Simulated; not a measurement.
# BP monolayer: modes against uniaxial strain along the armchair direction, normal to a, with the width clamped, part 3 of 3

Aim: how do the optical modes of BP monolayer shift and split under this strain?

DFT LDA, scalar-relativistic, plane waves, PAW; PAW set soft_1.

So far, highest optical mode at the zone centre (no LO-TO term) (cm⁻¹): step 4 (modes at rest) 981; step 6 (strain 5 %) 909.

## 8. Zone-centre modes of the member: uniaxial strain of -3 % along the armchair direction, normal to a, with the width clamped

The zone-centre modes follow for uniaxial strain of -3 % along the armchair direction, normal to a, with the width clamped.

Contents of input.yaml:

```yaml
crystal:
  lattice:
    - [3.1790750675, 0.0, 0.0]
    - [-1.5895375337, 2.6705649759, 0.0]
    - [0.0, 0.0, 23.8]
  atoms:
    - { symbol: B, position: [0.3317934801, 0.6635869602, 0.4201680672] }
    - { symbol: P, position: [0.6682065199, 0.3364130398, 0.4201680672] }
  periodic: [true, true, false]
kpoints:
  mp_grid: { grid: [12, 12, 1] }
hamiltonian:
  xc: lda
  pseudopotentials: { kind: paw, paw: { folder: soft_1 }, xc_functional: pbe }
scf:
  occupations: { method: fixed }
output:
  eigenvalues: true
phonons:
  method: dfpt
```

Started as:

```console
dft run input.yaml --threads 4 --pin off --max-ram 16384MiB --backend cpu --events-out ev --progress --plain --runs-dir out
```

Numbers of over 12 decimals in the logs are rounded to 6 here.

The program printed:

```text
[...]
Crystal: 2 atoms, lattice volume = 202.060 Å³
Basis set: ecut = 420 eV, 3927 PW (Γ), exchange–correlation on 48×48×320 points (8 copies of the dense FFT grid, shifted against one another)
Bands: 8, of which v1, the nominal top of the filled ones, is band 4 counted from 1 (3 counted from 0)
Symmetry: 4 space group operations
[...]
E sigma→0 (E₀):  -875.547505 eV
Fermi energy:    -5.191262 eV
[...]
--- Band table (eV; the first three rows and the last of 43) ---
[...]
° read free of the cell's end (the report's vacuum.weakly_bound_levels)
[...]
ASR residual: 8.449e-5 → 0.000e0 eV/Å²; symmetrization residual: 4.766e-7 eV/Å²
[...]
ASR residual per site (eV/Å²): 8.45e-5 3.82e-5
  Γ frequencies (cm⁻¹): 0.00 0.00 0.00 298.76 1030.25 1043.10
[...]
[key lines of the parts left out:]
SCF converged after 10 iterations
Free energy (F): -875.547505 eV
```

Run time: 10 s. Hardware: 4 threads of Arm Neoverse V1, shared host; peak memory 0.55 GiB; 39 s of CPU time.

Numbers from this step:

| Item | Value |
| --- | --- |
| sum-rule residual before enforcement | 8.45e-5 eV/Å² |
| highest optical mode at the zone centre (no LO-TO term) | 1043 cm⁻¹ |
| lowest optical zone-centre mode | 298.8 cm⁻¹ |

Without the LO-TO term. Patterns of degenerate modes are one choice out of their space. Modes at Γ, with each element's share of the kinetic energy:

```
mode  frequency (cm⁻¹)  symmetry  B %  P %
   1               0.0  acoustic   26   74
   2               0.0  acoustic   26   74
   3               0.0  acoustic   26   74
   4             298.8        B1   74   26
   5            1030.2        B2   74   26
   6            1043.1        A1   74   26
```

The lowest optical mode is real, 299 cm⁻¹, and the highest lies at 1043.1 cm⁻¹.

For the highest optical mode at the zone centre (no LO-TO term), step 4 gave 981 cm⁻¹; this run, with strain -3 %, gives 1043 cm⁻¹ (+6 %).

## 9. The series together

The members are set side by side, also those not shown above.

Energies are extrapolated to zero smearing, and E0 is that at rest; the cell is clamped and the atoms are relaxed. State of the crystal along the series:

```
strain (%)  E - E0 (meV/atom)  gap on mesh (eV)
        -3              19.41            0.7676
        -2              8.509            0.7766
        -1              2.099            0.7889
         0                  0            0.8041
         1              2.038            0.8221
         2              8.034            0.8425
         3              17.81            0.8653
         4              31.18            0.8904
         5              47.96            0.9177
```

Optical modes are counted from below at rest and tracked from member to member by their patterns, and modes that stay within 0.3 cm⁻¹ of each other stand once; labels, where given, are those at rest, then, where named, those of the strained cell; the cell is clamped and the atoms are relaxed. Optical modes along the series:

```
strain (%)  optical mode 1 A2'' (cm⁻¹)  optical mode 2 E' to A1 single part (cm⁻¹)  optical mode 3 E' single part (cm⁻¹)
        -3                       298.8                                        1043                                  1030
        -2                       305.6                                        1023                                  1013
        -1                       311.7                                        1002                                 996.9
         0                       317.1                                         981                                   981
         1                       321.9                                         960                                 965.6
         2                         326                                         939                                 950.7
         3                       329.5                                       917.8                                 936.4
         4                       332.4                                       896.6                                 922.5
         5                       334.7                                       875.5                                 909.2
```

Value and slope at zero strain of a cubic (a lower polynomial where under five rows exist) through the rows within 2 % of rest. Slopes at rest:

```
                               mode  frequency (cm⁻¹)  shift per percent of strain (cm⁻¹)
                optical mode 1 A2''             317.1                                5.09
optical mode 2 E' to A1 single part               981                              -20.92
      optical mode 3 E' single part               981                              -15.64
```

## 10. Results

| Property | Result |
| --- | --- |
| members | 9 |
| highest optical mode at the zone centre (no LO-TO term), at rest | 981.0 cm⁻¹ |
| optical mode 1 A2'', shift per percent | 5.09 cm⁻¹ |
| optical mode 2 E' to A1 single part, shift per percent | -20.92 cm⁻¹ |
| optical mode 3 E' single part, shift per percent | -15.64 cm⁻¹ |

In words: The strain lowers the symmetry: the level at 981.0 cm⁻¹ splits, into 875.5 and 909.2 cm⁻¹ at +5 %. The fastest shift in the table of slopes is -20.9 cm⁻¹ for each percent (optical mode 2 E' to A1 single part). The width is clamped, so the contraction across the strain that a free sheet shows is left out. These are harmonic frequencies at zero temperature: anharmonic shifts, linewidths and thermal expansion are left out. The starting cell was built on a prototype and not taken from a measurement. The PAW files were made for PBE; the program adapts parts of them to the functional of the run, but their partial waves stay those of PBE, an approximation that was not tested in this session. Only the zone centre was solved, so an instability at another wavevector cannot show here. In a sheet the LO-TO splitting vanishes at the zone centre, so no such term is missing here.

[Logs are printed without paths, hosts, clocks, repeated set-up lines and the standing remarks that a program may print on its own settings, such as how far it seeks lower states.]

[Hosts, paths, dates, database ids (printed as entryN), source tags and the programs' standing remarks are cut or masked in the printed files.]
